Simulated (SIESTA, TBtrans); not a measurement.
# Transport through 7 layers of LiF(001) between ordered CoFe, Fe at both faces (100) leads (relaxed at zero bias, lead layers held)

Aim: how much does the transmission of 7 layers of LiF(001) between ordered CoFe, Fe at both faces (100) leads (relaxed at zero bias, lead layers held) hang on the level of theory, and what does each level cost? The current runs along the third cell vector; the first and last atoms are layers of the leads.

Program: SIESTA 5.4.2 and TBtrans 5.4.2. Level of theory: PBE, numerical atomic orbitals (DZP), PseudoDojo norm-conserving files converted to PSML; other levels are named step by step, in the first sound run; inputs show where later runs differ. Results are calculated unless marked as measured.

This is a report of a sequence of runs, with most program output left out.

### 1. Starting point

The cell holds 31 atoms: 8 Co, 9 Fe, 7 F and 7 Li. Its edges and angles: a = 2.857 Å, b = 2.857 Å, c = 39.656 Å, α = 90.0°, β = 90.0°, γ = 90.0°. Regions: left electrode layer, 6 atoms (3 Co and 3 Fe); scattering region, 19 atoms (2 Co, 3 Fe, 7 F and 7 Li); right electrode layer, 6 atoms (3 Co and 3 Fe). The structure's axis is c.

### 2. Relaxation with the leads held

Contact distances set the coupling to the leads, so they are relaxed before any transport step; the lead layers are held so that they stay copies of the electrode cell.

RELAX.fdf reads:

```
SystemLabel RELAX
NumberOfAtoms 31
NumberOfSpecies 4
%block ChemicalSpeciesLabel
  1 27 Co
  2 26 Fe
  3 9 F
  4 3 Li
%endblock ChemicalSpeciesLabel
LatticeConstant 1.0 Ang
%block LatticeVectors
  2.857000 0.000000 0.000000
  0.000000 2.857000 0.000000
  0.000000 0.000000 39.656000
%endblock LatticeVectors
AtomicCoordinatesFormat Ang
%block AtomicCoordinatesAndAtomicSpecies
  0.000000 0.000000 0.714250 1
  1.428500 1.428500 2.142750 2
  0.000000 0.000000 3.571250 1
  1.428500 1.428500 4.999750 2
  0.000000 0.000000 6.428250 1
  1.428500 1.428500 7.856750 2
  0.000000 0.000000 9.285250 1
  1.428500 1.428500 10.713750 2
  1.428500 1.428500 12.963750 3
  0.000000 0.000000 12.963750 4
  0.000000 0.000000 15.013750 3
  1.428500 1.428500 15.013750 4
  1.428500 1.428500 17.063750 3
  0.000000 0.000000 17.063750 4
  0.000000 0.000000 19.113750 3
  1.428500 1.428500 19.113750 4
  1.428500 1.428500 21.163750 3
  0.000000 0.000000 21.163750 4
  0.000000 0.000000 23.213750 3
  1.428500 1.428500 23.213750 4
  1.428500 1.428500 25.263750 3
  0.000000 0.000000 25.263750 4
  1.428500 1.428500 27.513750 2
  0.000000 0.000000 28.942250 1
  1.428500 1.428500 30.370750 2
  0.000000 0.000000 31.799250 1
  1.428500 1.428500 33.227750 2
  0.000000 0.000000 34.656250 1
  1.428500 1.428500 36.084750 2
  0.000000 0.000000 37.513250 1
  1.428500 1.428500 38.941750 2
%endblock AtomicCoordinatesAndAtomicSpecies
%block DM.InitSpin
  1 1.80
  2 2.60
  3 1.80
  4 2.60
  5 1.80
  6 2.60
  7 1.80
  8 2.60
  23 2.60
  24 1.80
  25 2.60
  26 1.80
  27 2.60
  28 1.80
  29 2.60
  30 1.80
  31 2.60
%endblock DM.InitSpin
XC.Functional GGA
XC.Authors PBE
PAO.BasisSize DZP
PAO.EnergyShift 0.01 Ry
PAO.SplitNorm 0.15
Mesh.Cutoff 200 Ry
ElectronicTemperature 1200 K
Spin polarized
MaxSCFIterations 100
SCF.MustConverge false
SCF.DM.Tolerance 0.001
SCF.H.Tolerance 0.01 eV
SCF.Mixer.Method Pulay
SCF.Mixer.Weight 0.1
SCF.Mixer.History 8
WriteMullikenPop 1
PAO.Polarization.NonPerturbative true
%block kgrid.MonkhorstPack
  4 0 0 0.0
  0 4 0 0.0
  0 0 1 0.0
%endblock kgrid.MonkhorstPack
Diag.ParallelOverK true
MD.TypeOfRun Broyden
MD.Steps 14
MD.MaxForceTol 0.1 eV/Ang
MD.MaxDispl 0.15 Ang
Geometry.Must.Converge false
WriteForces true
WriteMDXmol true
%block Geometry.Constraints
  atom [1 -- 6]
  atom [26 -- 31]
%endblock Geometry.Constraints
```

Launch:

```console
$ OMP_NUM_THREADS=1 mpirun -n 4 siesta RELAX.fdf > relax.out
```

It took 9.3 min on 4 MPI ranks of Arm Neoverse V2, shared host; peak memory 1.3 GiB.

Step by step:

```tsv
step	energy less that of the first step (eV)
1	0.0000
2	-0.0290
3	-0.0655
```

The atoms that moved most (Å):

```tsv
atom	dx	dy	dz	length
Fe8	0.000	0.000	-0.058	0.058
Fe23	0.000	0.000	0.057	0.057
F21	0.000	0.000	-0.026	0.026
F9	0.000	0.000	0.026	0.026
Co7	0.000	0.000	0.021	0.021
Co24	0.000	0.000	-0.019	0.019
Li22	0.000	0.000	0.017	0.017
Li10	0.000	0.000	-0.017	0.017
```

Final coordinates:

```xyz
31
Lattice="2.8570 0.0000 0.0000 0.0000 2.8570 0.0000 0.0000 0.0000 39.6560" Properties=species:S:1:pos:R:3 pbc="T T T"
Co    0.0000    0.0000    0.7143
Fe    1.4285    1.4285    2.1428
Co    0.0000    0.0000    3.5713
Fe    1.4285    1.4285    4.9998
Co    0.0000    0.0000    6.4283
Fe    1.4285    1.4285    7.8568
Co    0.0000    0.0000    9.3059
Fe    1.4285    1.4285   10.6562
F     1.4285    1.4285   12.9895
Li    0.0000    0.0000   12.9463
F     0.0000    0.0000   15.0145
Li    1.4285    1.4285   15.0188
F     1.4285    1.4285   17.0639
Li    0.0000    0.0000   17.0641
F     0.0000    0.0000   19.1137
Li    1.4285    1.4285   19.1138
F     1.4285    1.4285   21.1635
Li    0.0000    0.0000   21.1633
F     0.0000    0.0000   23.2130
Li    1.4285    1.4285   23.2088
F     1.4285    1.4285   25.2377
Li    0.0000    0.0000   25.2812
Fe    1.4285    1.4285   27.5710
Co    0.0000    0.0000   28.9230
Fe    1.4285    1.4285   30.3825
Co    0.0000    0.0000   31.7993
Fe    1.4285    1.4285   33.2278
Co    0.0000    0.0000   34.6563
Fe    1.4285    1.4285   36.0848
Co    0.0000    0.0000   37.5133
Fe    1.4285    1.4285   38.9418
```

Numbers from this step:

- free energy: -70081.4899 eV
- Fermi energy: -5.044 eV
- orbitals: 456
- largest force component on a free atom: 0.09383 eV/Å
- geometry steps: 4

Mulliken moment by element, in μB:

```tsv
element	atoms	mean	spread (r.m.s.)	least	largest
Co	8	1.78	0.01	1.76	1.78
Fe	9	3.02	0.07	2.97	3.15
F	7	0.01	0.01	0.00	0.02
Li	7	-0.01	0.01	-0.03	0.00
```

The atoms farthest from the mean of their element:

```tsv
atom	x, y, z (Å)	Mulliken moment (μB)
Fe23	1.43, 1.43, 27.57	3.15
Fe8	1.43, 1.43, 10.66	3.15
Fe31	1.43, 1.43, 38.94	2.97
Fe2	1.43, 1.43, 2.14	2.98
Fe29	1.43, 1.43, 36.08	2.98
Fe6	1.43, 1.43, 7.86	2.99
Fe25	1.43, 1.43, 30.38	2.99
Fe27	1.43, 1.43, 33.23	2.99
```

The path lists 3 of the run's 4 geometries; the energy of the last one is missing from the table. From the first geometry to the last the energy changes by -0.0668 eV.

### 3. The electrode

This step: PBE, numerical atomic orbitals (DZP), PseudoDojo norm-conserving files converted to PSML; periodic bulk run (SIESTA 5.4.2).

System of this step: principal layer of the lead. The cell holds 6 atoms: 3 Co and 3 Fe. Cell: a = 2.857 Å, b = 2.857 Å, c = 8.571 Å, α = 90.0°, β = 90.0°, γ = 90.0°. The structure's axis is c.

First the electrode alone: a periodic run of one principal layer, saved for the self-energies. Its Fermi level is the reference for all that follows.

ELEC.fdf reads:

```
SystemLabel ELEC
NumberOfAtoms 6
NumberOfSpecies 4
%block ChemicalSpeciesLabel
  1 27 Co
  2 26 Fe
  3 9 F
  4 3 Li
%endblock ChemicalSpeciesLabel
LatticeConstant 1.0 Ang
%block LatticeVectors
  2.857000 0.000000 0.000000
  0.000000 2.857000 0.000000
  0.000000 0.000000 8.571000
%endblock LatticeVectors
AtomicCoordinatesFormat Ang
%block AtomicCoordinatesAndAtomicSpecies
  0.000000 0.000000 0.714250 1
  1.428500 1.428500 2.142750 2
  0.000000 0.000000 3.571250 1
  1.428500 1.428500 4.999750 2
  0.000000 0.000000 6.428250 1
  1.428500 1.428500 7.856750 2
%endblock AtomicCoordinatesAndAtomicSpecies
%block DM.InitSpin
  1 1.80
  2 2.60
  3 1.80
  4 2.60
  5 1.80
  6 2.60
%endblock DM.InitSpin
XC.Functional GGA
XC.Authors PBE
PAO.BasisSize DZP
PAO.EnergyShift 0.01 Ry
PAO.SplitNorm 0.15
Mesh.Cutoff 300 Ry
ElectronicTemperature 300 K
Spin polarized
MaxSCFIterations 200
SCF.MustConverge true
SCF.DM.Tolerance 0.0001
SCF.H.Tolerance 0.001 eV
SCF.Mixer.Method Pulay
SCF.Mixer.Weight 0.05
SCF.Mixer.History 10
WriteMullikenPop 1
PAO.Polarization.NonPerturbative true
%block kgrid.MonkhorstPack
  10 0 0 0.0
  0 10 0 0.0
  0 0 12 0.0
%endblock kgrid.MonkhorstPack
Diag.ParallelOverK true
TS.HS.Save true
TS.DE.Save true
```

Launch:

```console
$ OMP_NUM_THREADS=1 mpirun -n 4 siesta ELEC.fdf > periodic.lead.out
```

Elapsed: 65 s, on 4 MPI ranks; peak memory 0.82 GiB.

This step gave:

| Property | Result |
| --- | --- |
| free energy | -22719.1618 eV |
| Fermi energy | -3.780 eV |
| orbitals | 114 |
| largest coupling past the next principal layer | 0 eV |

Mulliken moment by atom:

```tsv
atom	Mulliken moment (μB)
Co1	1.74
Fe2	2.92
Co3	1.74
Fe4	2.92
Co5	1.74
Fe6	2.92
```

SIESTA lists orbital radii in bohr. The longest on the lead's atoms, 6.58 bohr, is 3.48 Å, so two such orbitals overlap up to 6.96 Å; the nearest atoms of layers two apart are 10.20 Å apart. The projectors of the pseudopotentials let the Hamiltonian reach a little farther than the overlap.

A principal layer may touch only the next one. The stored Hamiltonian has no element past the next layer.

### 4. The junction at zero bias, case PBE, DZP, periodic

This step: PBE, numerical atomic orbitals (DZP), PseudoDojo norm-conserving files converted to PSML; periodic run of the junction (SIESTA 5.4.2).

System of this step: 7 layers of LiF(001) between ordered CoFe, Fe at both faces (100) leads as built, then relaxed. The cell holds 31 atoms: 8 Co, 9 Fe, 7 F and 7 Li. Cell: a = 2.857 Å, b = 2.857 Å, c = 39.656 Å, α = 90.0°, β = 90.0°, γ = 90.0°. Regions: left electrode layer, 6 atoms (3 Co and 3 Fe); scattering region, 19 atoms (2 Co, 3 Fe, 7 F and 7 Li); right electrode layer, 6 atoms (3 Co and 3 Fe). The structure's axis is c.

The junction runs as a periodic cell, and its Hamiltonian is saved for the transmission.

DEV.fdf reads:

```
SystemLabel DEV
NumberOfAtoms 31
NumberOfSpecies 4
%block ChemicalSpeciesLabel
  1 27 Co
  2 26 Fe
  3 9 F
  4 3 Li
%endblock ChemicalSpeciesLabel
LatticeConstant 1.0 Ang
%block LatticeVectors
  2.857000 0.000000 0.000000
  0.000000 2.857000 0.000000
  0.000000 0.000000 39.656000
%endblock LatticeVectors
AtomicCoordinatesFormat Ang
%block AtomicCoordinatesAndAtomicSpecies
  0.000000 0.000000 0.714250 1
  1.428500 1.428500 2.142750 2
  0.000000 0.000000 3.571250 1
  1.428500 1.428500 4.999750 2
  0.000000 0.000000 6.428250 1
  1.428500 1.428500 7.856750 2
  0.000000 0.000000 9.305925 1
  1.428500 1.428500 10.656162 2
  1.428500 1.428500 12.989526 3
  0.000000 0.000000 12.946276 4
  0.000000 0.000000 15.014522 3
  1.428500 1.428500 15.018826 4
  1.428500 1.428500 17.063892 3
  0.000000 0.000000 17.064147 4
  0.000000 0.000000 19.113675 3
  1.428500 1.428500 19.113815 4
  1.428500 1.428500 21.163498 3
  0.000000 0.000000 21.163318 4
  0.000000 0.000000 23.212998 3
  1.428500 1.428500 23.208775 4
  1.428500 1.428500 25.237654 3
  0.000000 0.000000 25.281246 4
  1.428500 1.428500 27.571041 2
  0.000000 0.000000 28.922960 1
  1.428500 1.428500 30.382548 2
  0.000000 0.000000 31.799250 1
  1.428500 1.428500 33.227750 2
  0.000000 0.000000 34.656250 1
  1.428500 1.428500 36.084750 2
  0.000000 0.000000 37.513250 1
  1.428500 1.428500 38.941750 2
%endblock AtomicCoordinatesAndAtomicSpecies
%block DM.InitSpin
  1 1.80
  2 2.60
  3 1.80
  4 2.60
  5 1.80
  6 2.60
  7 1.80
  8 2.60
  23 2.60
  24 1.80
  25 2.60
  26 1.80
  27 2.60
  28 1.80
  29 2.60
  30 1.80
  31 2.60
%endblock DM.InitSpin
XC.Functional GGA
XC.Authors PBE
PAO.BasisSize DZP
PAO.EnergyShift 0.01 Ry
PAO.SplitNorm 0.15
Mesh.Cutoff 300 Ry
ElectronicTemperature 300 K
Spin polarized
MaxSCFIterations 200
SCF.MustConverge true
SCF.DM.Tolerance 0.0001
SCF.H.Tolerance 0.001 eV
SCF.Mixer.Method Pulay
SCF.Mixer.Weight 0.05
SCF.Mixer.History 10
WriteMullikenPop 1
PAO.Polarization.NonPerturbative true
%block kgrid.MonkhorstPack
  10 0 0 0.0
  0 10 0 0.0
  0 0 2 0.0
%endblock kgrid.MonkhorstPack
%block TS.Elecs
  Left
  Right
%endblock TS.Elecs
%block TS.Elec.Left
  HS ELEC.TSHS
  DM-init bulk
  chemical-potential Left
  semi-inf-direction -A3
  electrode-position 1
  bulk true
  Eta 0.0001 eV
  Out-of-core false
  tbt.Out-of-core false
%endblock TS.Elec.Left
%block TS.Elec.Right
  HS ELEC.TSHS
  DM-init bulk
  chemical-potential Right
  semi-inf-direction +A3
  electrode-position end -1
  bulk true
  Eta 0.0001 eV
  Out-of-core false
  tbt.Out-of-core false
%endblock TS.Elec.Right
%block TS.ChemPots
  Left
  Right
%endblock TS.ChemPots
%block TS.ChemPot.Left
  mu V/2
  contour.eq
    begin
      C-Left
      T-Left
    end
%endblock TS.ChemPot.Left
%block TS.Contour.C-Left
  part circle
  from -120.0 eV + V/2 to -10 kT + V/2
  points 40
  method g-legendre
%endblock TS.Contour.C-Left
%block TS.Contour.T-Left
  part tail
  from prev to inf
  points 10
  method g-fermi
%endblock TS.Contour.T-Left
%block TS.ChemPot.Right
  mu -V/2
  contour.eq
    begin
      C-Right
      T-Right
    end
%endblock TS.ChemPot.Right
%block TS.Contour.C-Right
  part circle
  from -120.0 eV - V/2 to -10 kT - V/2
  points 40
  method g-legendre
%endblock TS.Contour.C-Right
%block TS.Contour.T-Right
  part tail
  from prev to inf
  points 10
  method g-fermi
%endblock TS.Contour.T-Right
TS.Elecs.Neglect.Principal true
TS.Contours.Eq.Pole 2.5 eV
%block TS.Contours.nEq
  neq
%endblock TS.Contours.nEq
%block TS.Contour.nEq.neq
  part line
  from -|V|/2 - 5 kT to |V|/2 + 5 kT
  delta 0.02 eV
  method mid-rule
%endblock TS.Contour.nEq.neq
Diag.ParallelOverK true
SaveElectrostaticPotential true
DM.UseSaveDM true
SolutionMethod diagon
TS.HS.Save true
```

Launch:

```console
$ OMP_NUM_THREADS=1 mpirun -n 4 siesta DEV.fdf > periodic.scf0.out
```

Elapsed: 19 min, on 4 MPI ranks; peak memory 1.4 GiB.

This step gave:

| Item | Value |
| --- | --- |
| free energy | -70081.6885 eV |
| Fermi energy | -4.919 eV |
| orbitals | 456 |

Mulliken moment by element, in μB:

```tsv
element	atoms	mean	spread (r.m.s.)	least	largest
Co	8	1.73	0.01	1.71	1.74
Fe	9	2.96	0.07	2.92	3.10
F	7	0.01	0.01	0.00	0.02
Li	7	-0.01	0.01	-0.03	0.00
```

The atoms farthest from the mean of their element:

```tsv
atom	x, y, z (Å)	Mulliken moment (μB)
Fe23	1.43, 1.43, 27.57	3.10
Fe8	1.43, 1.43, 10.66	3.10
Fe25	1.43, 1.43, 30.38	2.92
Fe6	1.43, 1.43, 7.86	2.92
Fe2	1.43, 1.43, 2.14	2.92
Fe29	1.43, 1.43, 36.08	2.92
Fe31	1.43, 1.43, 38.94	2.92
Fe27	1.43, 1.43, 33.23	2.92
```

This run is periodic; the leads' self-energies come in only at the next step.

(Continued in part 2 of 2.)

[Logs are printed without paths, hosts, clocks, repeated set-up lines and the standing remarks that a program may print on its own settings, such as how far it seeks lower states.]

[Hosts, paths, dates, database ids (printed as entryN), source tags and the programs' standing remarks are cut or masked in the printed files.]
